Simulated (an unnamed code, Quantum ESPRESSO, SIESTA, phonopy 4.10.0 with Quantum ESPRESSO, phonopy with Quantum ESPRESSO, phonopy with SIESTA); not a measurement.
# K3Ti (Fm-3m): modes at Γ in several programs

Is this structure of K3Ti (Fm-3m) stable at the zone centre, and do the programs agree?

Program: Quantum ESPRESSO 7.5. Level of theory: DFT PBE, scalar-relativistic, plane waves, JTH PAW pseudopotentials (first level). Results are calculated unless marked as measured.

The structure was built from a prototype and need not be the compound's stable phase.

## 1. Starting point

Symmetry: Fm-3m, No. 225, cubic system. Conventional cell: a = 9.643 Å, b = 9.643 Å, c = 9.643 Å, α = 90.00°, β = 90.00°, γ = 90.00°. Nearest to Ti lie 8 K at 4.18 Å. Nearest to K lie 8 K at 4.18 Å. Nearest to K lie 4 Ti at 4.18 Å and 4 K at 4.18 Å. Farther neighbours are not listed.

## 2. A probe with smearing

A cheap run with smearing and empty bands tells whether the crystal has a gap, which sets the smearing width and the k meshes later on.

This step: DFT PBE, scalar-relativistic, plane waves, PAW; PAW set soft_1 (unnamed code).

The input, input.yaml:

```yaml
crystal:
  lattice:
    - [-4.82143194, 0.0, 4.82143194]
    - [0.0, 4.82143194, 4.82143194]
    - [-4.82143194, 4.82143194, 0.0]
  atoms:
    - { symbol: Ti, position: [0.0, 0.0, 0.0] }
    - { symbol: K, position: [0.5, 0.5, 0.5] }
    - { symbol: K, position: [0.75, 0.75, 0.75] }
    - { symbol: K, position: [0.25, 0.25, 0.25] }
kpoints:
  mp_grid: { grid: [4, 4, 4] }
hamiltonian:
  xc: pbe
  pseudopotentials: { kind: paw, paw: { folder: soft_1 } }
scf:
  occupations: { method: gaussian, width: 0.1 }
output:
  forces: true
  stress: true
  eigenvalues: true
```

The run is started by

```bash
> dft run input.yaml --threads 4 --pin off --max-ram 9216MiB --backend cpu --events-out ev --progress --plain --runs-dir out
```

Numbers of over 12 decimals in the logs are rounded to 6 here.

The log of the run:

```text
Engine: dft, x86_64-unknown-linux-gnu
Pseudopotentials: kind: paw
Pseudopotential: Ti, paw, valence charge 12, recommended cutoff 420 eV (normal), soft_1/Ti.paw
Pseudopotential: K, paw, valence charge 9, recommended cutoff 420 eV (normal), soft_1/K.paw
Functional definition: PBE
  parameter kappa = 0.804
  parameter beta = 0.066725
  exchange = pbe_x(kappa = kappa, mu = beta*pi^2/3)
  correlation = pbe_c(beta = beta)
Crystal: 4 atoms, lattice volume = 224.160 Å³
Basis set: ecut = 420 eV, 4381 PW (Γ), exchange–correlation on 96×96×96 points (8 copies of the dense FFT grid, shifted against one another)
Bands: 24, of which v1, the nominal top of the filled ones, is band 20 counted from 1 (19 counted from 0)
Symmetry: 48 space group operations
Space group: Fm-3m (ITA 225), of the structure as read, at distance tolerance 6.1e-5 Å
k-points: 8 of 64
Non-local potential: Ti, projectors of the file, l = 0: 3, l = 1: 2, l = 2: 3, l = 3: 1
[...]
E_smearing   = -0.097196  (= −TS)
  E_closure    = 0.000000  (closes the sum)
  Σ components = -7108.753208   (vs F -7108.753208, Δ=0.00e0)
--- Forces (eV/Å), atoms counted from 1 ---
  atom   1  Ti     0.00000000     0.00000000    -0.00000000
  atom   2  K     -0.00000000    -0.00000000     0.00000000
  atom   3  K     -0.00000000     0.00000000     0.00000000
  atom   4  K      0.00000000    -0.00000000     0.00000000
  max |Σ_I F_I| component: 6.94e-18 eV/Å
--- Stress (GPa, compression-positive) ---
       -0.672743       0.000000       0.000000
        0.000000      -0.672743      -0.000000
       -0.000000      -0.000000      -0.672743
  P = ⅓ Tr σ = -0.6727 GPa (-6.727 kbar)
--- Band table (eV; the first three rows and the last of 8) ---
  k-point 0: bands = [... 16 lower, -0.0880, 2.6446, 2.6446, 2.6446, 2.6494, 2.6494, 3.9346, 3.9346]
  k-point 1: bands = [... 16 lower, 0.2292, 2.5112, 2.6382, 2.6382, 2.6981, 2.6981, 2.8648, 3.8330]
  k-point 2: bands = [... 16 lower, 0.8374, 1.6624, 2.6292, 2.6292, 2.6557, 2.7595, 2.7595, 3.7182]
  k-point 7: bands = [... 16 lower, 1.1847, 2.2376, 2.2381, 2.2381, 2.7286, 2.7721, 2.9101, 2.9101]
[key lines of the parts left out:]
SCF converged after 12 iterations
Free energy (F): -7108.753208 eV
Fermi energy:    2.598302 eV
```

It took 1.4 s on 4 threads of Intel Xeon at 2.70GHz, shared host; peak memory 0.52 GiB.

Worked out from the results:

```
pressure          : -0.6727 GPa
volume per atom   : 56.04 Å³
gap on the k-mesh : 0 eV
```

No gap opens on this mesh, so smearing is kept; the start stands at -0.67 GPa.

## 3. The level's own cell, Quantum ESPRESSO PBE

A level has its own equilibrium cell, which is sought here; levels that aren't relaxed below take the first one's cell. Plane waves with JTH PAW potentials: the basis doesn't move with the atoms and converges with the cutoff.

This step: DFT PBE, scalar-relativistic, plane waves, JTH PAW pseudopotentials (Quantum ESPRESSO 7.5).

The input, relax.py:

```python
import os
import numpy as np
from ase.io import read, write
from ase.calculators.espresso import Espresso, EspressoProfile
from ase.constraints import FixSymmetry
from ase.optimize import BFGS
from ase.filters import FrechetCellFilter

def calculator(label):
    return Espresso(profile=EspressoProfile(command='mpirun -n 4 pw.x -nk 4', pseudo_dir=os.path.abspath('pseudo')), directory=label,
                    pseudopotentials={'Ti': 'Ti.upf', 'K': 'K.upf'}, kpts=(8, 8, 8),
                    input_data=dict(ecutwfc=54.0, ecutrho=270.0, occupations='smearing', smearing='fd', degauss=0.00735, conv_thr=1e-10,
                                    mixing_beta=0.7, electron_maxstep=200, tprnfor=True, tstress=True, disk_io='none'))

atoms = read('POSCAR')
atoms.set_constraint(FixSymmetry(atoms, symprec=1e-3))
atoms.calc = calculator('relax')
opt = BFGS(FrechetCellFilter(atoms), trajectory='relax.traj')
if not opt.run(fmax=0.002, steps=80):
    raise RuntimeError('relaxation not converged')
print('cell', atoms.cell.cellpar().round(4), 'volume per atom', round(atoms.get_volume() / len(atoms), 4))
```

The input, POSCAR:

```
Ti K 
 1.0000000000000000
    -4.8214319400000001    0.0000000000000000    4.8214319400000001
     0.0000000000000000    4.8214319400000001    4.8214319400000001
    -4.8214319400000001    4.8214319400000001    0.0000000000000000
 Ti  K  
   1   3
Direct
 -0.0000000000000000  0.0000000000000000 -0.0000000000000000
  0.5000000000000000  0.5000000000000000  0.5000000000000000
  0.7500000000000000  0.7500000000000000  0.7500000000000000
  0.2500000000000000  0.2500000000000000  0.2500000000000000
```

The run is started by

```bash
> python relax.py
```

The log of the run:

```text
[clock times left out]
Step          Energy          fmax
BFGS:    0    -7108.227052        0.204579
BFGS:    1    -7108.228803        0.201462
BFGS:    2    -7108.257986        0.094780
BFGS:    3    -7108.267103        0.009232
BFGS:    4    -7108.267027        0.000372
cell [ 6.5894  6.5894  6.5894 60.     60.     60.    ] volume per atom 50.5785
```

Step by step:

```csv
step,energy less that of the first step (eV),volume (Å³)
1,0.0000,224.16
2,-0.0018,223.67
3,-0.0309,194.13
4,-0.0401,203.13
5,-0.0400,202.31
```

```csv
"conventional cell, symmetrised",before,after,change
a (Å),9.643,9.319,-3.4 %
b (Å),9.643,9.319,-3.4 %
c (Å),9.643,9.319,-3.4 %
volume (Å³/atom),56.04,50.58,-9.7 %
```

The relaxed structure:

```
CELL_PARAMETERS angstrom
-4.65942 0.00000 4.65942
0.00000 4.65942 4.65942
-4.65942 4.65942 0.00000
ATOMIC_POSITIONS crystal
Ti 0.00000 0.00000 0.00000
K 0.50000 0.50000 0.50000
K 0.75000 0.75000 0.75000
K 0.25000 0.25000 0.25000
```

Numbers from this step:

- volume per atom: 50.58 Å³

The cutoff is raised for this step, since the stress converges more slowly than the forces and a low one would shrink the cell.

## 4. Displaced cells, Quantum ESPRESSO PBE (own cell)

At the zone centre all cells move alike, so single atoms of the unit cell are moved, by 0.01 Å along the few directions that symmetry leaves unlike.

The input, forces.py:

```python
import os
import numpy as np
from ase.io import read, write
from ase.calculators.espresso import Espresso, EspressoProfile
from glob import glob

def calculator(label):
    return Espresso(profile=EspressoProfile(command='mpirun -n 4 pw.x -nk 4', pseudo_dir=os.path.abspath('pseudo')), directory=label,
                    pseudopotentials={'Ti': 'Ti.upf', 'K': 'K.upf'}, kpts=(8, 8, 8),
                    input_data=dict(ecutwfc=40.0, ecutrho=200.0, occupations='smearing', smearing='fd', degauss=0.00735, conv_thr=1e-10,
                                    mixing_beta=0.7, electron_maxstep=200, tprnfor=True, tstress=False, disk_io='none'))

forces = []
for name in sorted(glob('POSCAR-*')):
    atoms = read(name, format='vasp')
    atoms.calc = calculator(name.replace('POSCAR', 'disp'))
    forces.append(atoms.get_forces())
    print(name, 'energy', round(atoms.get_potential_energy(), 6), 'eV  largest force', round(float(abs(forces[-1]).max()), 5), 'eV/A', flush=True)
np.save('forces.npy', np.array(forces))
```

The input, POSCAR:

```
Ti K 
 1.0000000000000000
    -4.6594225000000016    0.0000000000000000    4.6594224999999998
     0.0000000000000000    4.6594225000000016    4.6594224999999989
    -4.6594225000000016    4.6594225000000025    0.0000000000000000
 Ti  K  
   1   3
Direct
 -0.0000000000000000  0.0000000000000000 -0.0000000000000000
  0.5000000000000000  0.4999999999999999  0.5000000000000000
  0.7499999999999999  0.7499999999999999  0.7500000000000001
  0.2500000000000000  0.2500000000000000  0.2500000000000000
```

The input, displace.py:

```python
import phonopy
from phonopy.interface.calculator import read_crystal_structure, write_supercells_with_displacements

cell, info = read_crystal_structure('POSCAR', interface_mode='vasp')
ph = phonopy.Phonopy(cell, supercell_matrix=[1, 1, 1], primitive_matrix='P')
ph.generate_displacements(distance=0.01)
write_supercells_with_displacements('vasp', ph.supercell, ph.supercells_with_displacements)
ph.save('phonopy_disp.yaml')
print(len(ph.supercells_with_displacements), 'displaced supercells of', len(ph.supercell), 'atoms')
```

The run is started by

```bash
> python displace.py
> python forces.py
```

The log of the run:

```text
POSCAR-001 energy -7108.272685 eV  largest force 0.00522 eV/A
POSCAR-002 energy -7108.272686 eV  largest force 0.0051 eV/A
POSCAR-003 energy -7108.272675 eV  largest force 0.00663 eV/A
```

The largest force components lie between 0.0051 and 0.0066 eV/Å. The forces are taken at 40 Ry, well under the cutoff of the relaxation, so they carry a larger basis error.

## 5. Force constants by phonopy, Quantum ESPRESSO PBE (own cell)

Forces over shifts give the constants, symmetry fills in the rest, and the drift of the forces is removed so that the acoustic modes vanish at Γ.

The input, phonons.py:

```python
import numpy as np
import phonopy

ph = phonopy.load('phonopy_disp.yaml', produce_fc=False, is_nac=False)
f = np.load('forces.npy')
ph.forces = f - f.mean(axis=1, keepdims=True)
ph.produce_force_constants()
ph.symmetrize_force_constants()
ph.run_qpoints([[0, 0, 0]])
print('THz', np.round(ph.qpoints.frequencies[0], 3))
ph.set_irreps([0, 0, 0], degeneracy_tolerance=0.05)
ph.show_irreps()
```

The run is started by

```bash
> python phonons.py
```

The log of the run:

```text
THz [-0.    -0.     0.     2.006  2.006  2.006  2.644  2.644  2.644  2.996
  2.996  2.996]

-------------------------------
  Irreducible representations
-------------------------------
q-point: [0. 0. 0.]
Point group: m-3m
Point group at q-point: m-3m

Original rotation matrices:

     1         2         3         4         5         6
 --------  --------  --------  --------  --------  --------
  1  0  0  -1  0  0   1  1  1  -1 -1 -1   0  1  0   0 -1  0
  0  1  0   0 -1  0   0  0 -1   0  0  1   1  0  0  -1  0  0
  0  0  1   0  0 -1  -1  0  0   1  0  0  -1 -1 -1   1  1  1

     7         8         9        10        11        12
 --------  --------  --------  --------  --------  --------
  0  0 -1   0  0  1   0  0  1   0  0 -1  -1  0  0   1  0  0
  1  1  1  -1 -1 -1  -1 -1 -1   1  1  1   0 -1  0   0  1  0
  0 -1  0   0  1  0   1  0  0  -1  0  0   1  1  1  -1 -1 -1

    13        14        15        16        17        18
 --------  --------  --------  --------  --------  --------
 -1 -1 -1   1  1  1   0 -1  0   0  1  0   0  0  1   0  0 -1
  0  0  1   0  0 -1  -1  0  0   1  0  0   0  1  0   0 -1  0
  0  1  0   0 -1  0   0  0 -1   0  0  1  -1 -1 -1   1  1  1

    19        20        21        22        23        24
 --------  --------  --------  --------  --------  --------
 -1  0  0   1  0  0  -1 -1 -1   1  1  1   0 -1  0   0  1  0
  0  0 -1   0  0  1   1  0  0  -1  0  0   1  1  1  -1 -1 -1
  0 -1  0   0  1  0   0  0  1   0  0 -1  -1  0  0   1  0  0

    25        26        27        28        29        30
 --------  --------  --------  --------  --------  --------
  1  0  0  -1  0  0   1  1  1  -1 -1 -1   0  1  0   0 -1  0
 -1 -1 -1   1  1  1   0 -1  0   0  1  0   0  0  1   0  0 -1
  0  1  0   0 -1  0   0  0 -1   0  0  1   1  0  0  -1  0  0

    31        32        33        34        35        36
 --------  --------  --------  --------  --------  --------
  0  0 -1   0  0  1  -1 -1 -1   1  1  1   0 -1  0   0  1  0
[...]
37        38        39        40        41        42
 --------  --------  --------  --------  --------  --------
[...]
43        44        45        46        47        48
 --------  --------  --------  --------  --------  --------
[...]
Transformation matrix:

-0.500  0.000 -0.500
 0.000  0.500  0.500
 0.500  0.500  0.000

Rotation matrices after transformation matrix:

     E         i        C4        S4       C4^2       sgh
 --------  --------  --------  --------  --------  --------
[...]
C4        S4       C4^2       sgh       C2        sgd
 --------  --------  --------  --------  --------  --------
[...]
C4^2       sgh       C2        sgd       C3        S6
 --------  --------  --------  --------  --------  --------
[...]
C2        sgd       C3        S6        C4        S4
 --------  --------  --------  --------  --------  --------
[...]
C3        S6        C2        sgd       C3        S6
 --------  --------  --------  --------  --------  --------
[...]
C4        S4        C3        S6        C4        S4
 --------  --------  --------  --------  --------  --------
[...]
0  1  0   0 -1  0   0  0  1   0  0 -1   0  0  1   0  0 -1
  1  0  0  -1  0  0   1  0  0  -1  0  0   0 -1  0   0  1  0

    C3        S6        C2        sgd       C3        S6
 --------  --------  --------  --------  --------  --------
  0 -1  0   0  1  0  -1  0  0   1  0  0   0 -1  0   0  1  0
  0  0  1   0  0 -1   0  0  1   0  0 -1   0  0 -1   0  0  1
 -1  0  0   1  0  0   0  1  0   0 -1  0   1  0  0  -1  0  0

    C2        sgd       C3        S6        C4        S4
 --------  --------  --------  --------  --------  --------
 -1  0  0   1  0  0   0  1  0   0 -1  0   1  0  0  -1  0  0
  0  0 -1   0  0  1   0  0 -1   0  0  1   0  0 -1   0  0  1
  0 -1  0   0  1  0  -1  0  0   1  0  0   0  1  0   0 -1  0

Character table:

  1 (  -0.000): T1u
    ( 3,   0.0) ( 3, 180.0) ( 1,   0.0) ( 1, 180.0) ( 1, 180.0) ( 1,   0.0)
    ( 1,   0.0) ( 1, 180.0) ( 1, 180.0) ( 1,   0.0) ( 1, 180.0) ( 1,   0.0)
    ( 1, 180.0) ( 1,   0.0) ( 1, 180.0) ( 1,   0.0) ( 0,   0.0) ( 0,   0.0)
    ( 1, 180.0) ( 1,   0.0) ( 0,   0.0) ( 0,   0.0) ( 1,   0.0) ( 1, 180.0)
    ( 0,   0.0) ( 0,   0.0) ( 1, 180.0) ( 1,   0.0) ( 0,   0.0) ( 0,   0.0)
    ( 1,   0.0) ( 1, 180.0) ( 0,   0.0) ( 0,   0.0) ( 1,   0.0) ( 1, 180.0)
    ( 0,   0.0) ( 0,   0.0) ( 1, 180.0) ( 1,   0.0) ( 0,   0.0) ( 0,   0.0)
    ( 1, 180.0) ( 1,   0.0) ( 0,   0.0) ( 0,   0.0) ( 1,   0.0) ( 1, 180.0)

  4 (   2.006): T1u
    ( 3,   0.0) ( 3, 180.0) ( 1,   0.0) ( 1, 180.0) ( 1, 180.0) ( 1,   0.0)
    ( 1,   0.0) ( 1, 180.0) ( 1, 180.0) ( 1,   0.0) ( 1, 180.0) ( 1,   0.0)
    ( 1, 180.0) ( 1,   0.0) ( 1, 180.0) ( 1,   0.0) ( 0,   0.0) ( 0,   0.0)
    ( 1, 180.0) ( 1,   0.0) ( 0,   0.0) ( 0,   0.0) ( 1,   0.0) ( 1, 180.0)
    ( 0,   0.0) ( 0,   0.0) ( 1, 180.0) ( 1,   0.0) ( 0,   0.0) ( 0,   0.0)
    ( 1,   0.0) ( 1, 180.0) ( 0,   0.0) ( 0,   0.0) ( 1,   0.0) ( 1, 180.0)
    ( 0,   0.0) ( 0,   0.0) ( 1, 180.0) ( 1,   0.0) ( 0,   0.0) ( 0,   0.0)
    ( 1, 180.0) ( 1,   0.0) ( 0,   0.0) ( 0,   0.0) ( 1,   0.0) ( 1, 180.0)

  7 (   2.644): T2g
[...]
10 (   2.996): T1u
    ( 3,   0.0) ( 3, 180.0) ( 1,   0.0) ( 1, 180.0) ( 1, 180.0) ( 1,   0.0)
    ( 1,   0.0) ( 1, 180.0) ( 1, 180.0) ( 1,   0.0) ( 1, 180.0) ( 1,   0.0)
    ( 1, 180.0) ( 1,   0.0) ( 1, 180.0) ( 1,   0.0) ( 0,   0.0) ( 0,   0.0)
    ( 1, 180.0) ( 1,   0.0) ( 0,   0.0) ( 0,   0.0) ( 1,   0.0) ( 1, 180.0)
    ( 0,   0.0) ( 0,   0.0) ( 1, 180.0) ( 1,   0.0) ( 0,   0.0) ( 0,   0.0)
    ( 1,   0.0) ( 1, 180.0) ( 0,   0.0) ( 0,   0.0) ( 1,   0.0) ( 1, 180.0)
    ( 0,   0.0) ( 0,   0.0) ( 1, 180.0) ( 1,   0.0) ( 0,   0.0) ( 0,   0.0)
    ( 1, 180.0) ( 1,   0.0) ( 0,   0.0) ( 0,   0.0) ( 1,   0.0) ( 1, 180.0)
```

Numbers from this step:

- highest optical zone-centre mode (no LO-TO term): 99.92 cm⁻¹
- lowest optical zone-centre mode: 66.92 cm⁻¹

No LO-TO term; unit eigenvectors of the mass-weighted matrix. The modes at Γ (shares of kinetic energy by element, %):

```csv
mode,frequency (cm⁻¹),symmetry,Ti %,K %
1,0.0,T1u,29,71
2,0.0,T1u,29,71
3,0.0,T1u,29,71
4,66.9,T1u,52,48
5,66.9,T1u,52,48
6,66.9,T1u,52,48
7,88.2,T2g,0,100
8,88.2,T2g,0,100
9,88.2,T2g,0,100
10,99.9,T1u,19,81
11,99.9,T1u,19,81
12,99.9,T1u,19,81
```

Displacements in mode 6 (66.9 cm⁻¹), the largest set to 1:
```
Ti1  0.00  0.94 -0.53
K2   0.00 -1.00  0.56
K3   0.00 -0.08  0.04
K4   0.00 -0.08  0.04
```

Displacements in mode 10 (99.9 cm⁻¹), the largest set to 1:
```
Ti1  0.00 -0.65  0.74
K2   0.00 -0.88  1.00
K3   0.00  0.84 -0.95
K4   0.00  0.84 -0.95
```

The lowest optical mode at Γ lies at 67 cm⁻¹.

## 6. Relaxing the cell, SIESTA PBE DZP

A level has its own equilibrium cell, which is sought here; levels that aren't relaxed below take the first one's cell. Strictly confined atomic orbitals (DZP) keep the basis small; forces then carry an error of the basis and a ripple from the real-space grid.

This step: DFT PBE, numerical atomic orbitals (DZP), PseudoDojo norm-conserving pseudopotentials converted to PSML (SIESTA 5.4.2).

The input, relax.py:

```python
import os
import numpy as np
from ase.io import read, write
from ase.units import Rydberg
from ase.calculators.siesta import Siesta
from ase.calculators.siesta.parameters import Species
from ase.constraints import FixSymmetry
from ase.optimize import BFGS
from ase.filters import FrechetCellFilter

def calculator(label):
    return Siesta(label='siesta', directory=label, command='mpirun -n 4 siesta < PREFIX.fdf > PREFIX.out', xc='PBE', basis_set='DZP',
                  energy_shift=0.02 * Rydberg, mesh_cutoff=800 * Rydberg, spin='non-polarized', pseudo_path=os.path.abspath('pseudo'), symlink_pseudos=True,
                  species=[Species(symbol=e, basis_set='DZP', pseudopotential=e + '.psml') for e in ['Ti', 'K']],
                  fdf_arguments={'kgrid.MonkhorstPack': ['8 0 0 0.0', '0 8 0 0.0', '0 0 8 0.0'], 'SCF.DM.Tolerance': 1e-6, 'MaxSCFIterations': 200, 'SCF.MustConverge': True,
                                 'ElectronicTemperature': '0.1 eV', 'SCF.Mixer.Weight': 0.2, 'SCF.Mixer.History': 8, 'Diag.ParallelOverK': True,
                                 'Grid.CellSampling': ['0.5 0.5 0.0', '0.5 0.0 0.5', '0.0 0.5 0.5']})

atoms = read('POSCAR')
atoms.set_constraint(FixSymmetry(atoms, symprec=1e-3))
atoms.calc = calculator('relax')
opt = BFGS(FrechetCellFilter(atoms), trajectory='relax.traj')
if not opt.run(fmax=0.002, steps=80):
    raise RuntimeError('relaxation not converged')
print('cell', atoms.cell.cellpar().round(4), 'volume per atom', round(atoms.get_volume() / len(atoms), 4))
```

POSCAR is that of step 4.

The run is started by

```bash
> python relax.py
```

The log of the run:

```text
[clock times left out]
Step          Energy          fmax
BFGS:    0    -4058.709682        0.074080
BFGS:    1    -4058.709910        0.071554
BFGS:    2    -4058.713282        0.000661
cell [ 6.6408  6.6408  6.6408 60.     60.     60.    ] volume per atom 51.77
```

Relaxation path:

```csv
step,energy less that of the first step (eV),largest force (eV/Å),volume (Å³)
1,0.0000,0.0000,202.31
2,-0.0002,0.0001,202.47
3,-0.0036,0.0003,207.08
```

```csv
"conventional cell, symmetrised",before,after,change
a (Å),9.319,9.391,+0.8 %
b (Å),9.319,9.391,+0.8 %
c (Å),9.319,9.391,+0.8 %
volume (Å³/atom),50.58,51.77,+2.4 %
```

The relaxed structure:

```xyz
4
Lattice="-4.6957 0.0000 4.6957 0.0000 4.6957 4.6957 -4.6957 4.6957 0.0000" Properties=species:S:1:pos:R:3 pbc="T T T"
Ti    0.0000    0.0000    0.0000
K    -4.6957    4.6957    4.6957
K    -7.0436    7.0436    7.0436
K    -2.3479    2.3479    2.3479
```

Numbers from this step:

```yaml
volume_per_atom: 51.77 Å³
```

Its volume is 2.4 % above that of the first level.

(Continued in part 2 of 2.)

[Host names and launcher messages were left out of these logs when they were recorded.]

[Logs are printed without paths, hosts, clocks, repeated set-up lines and the standing remarks that a program may print on its own settings, such as how far it seeks lower states.]

[Hosts, paths, dates, database ids (printed as entryN), source tags and the programs' standing remarks are cut or masked in the printed files.]
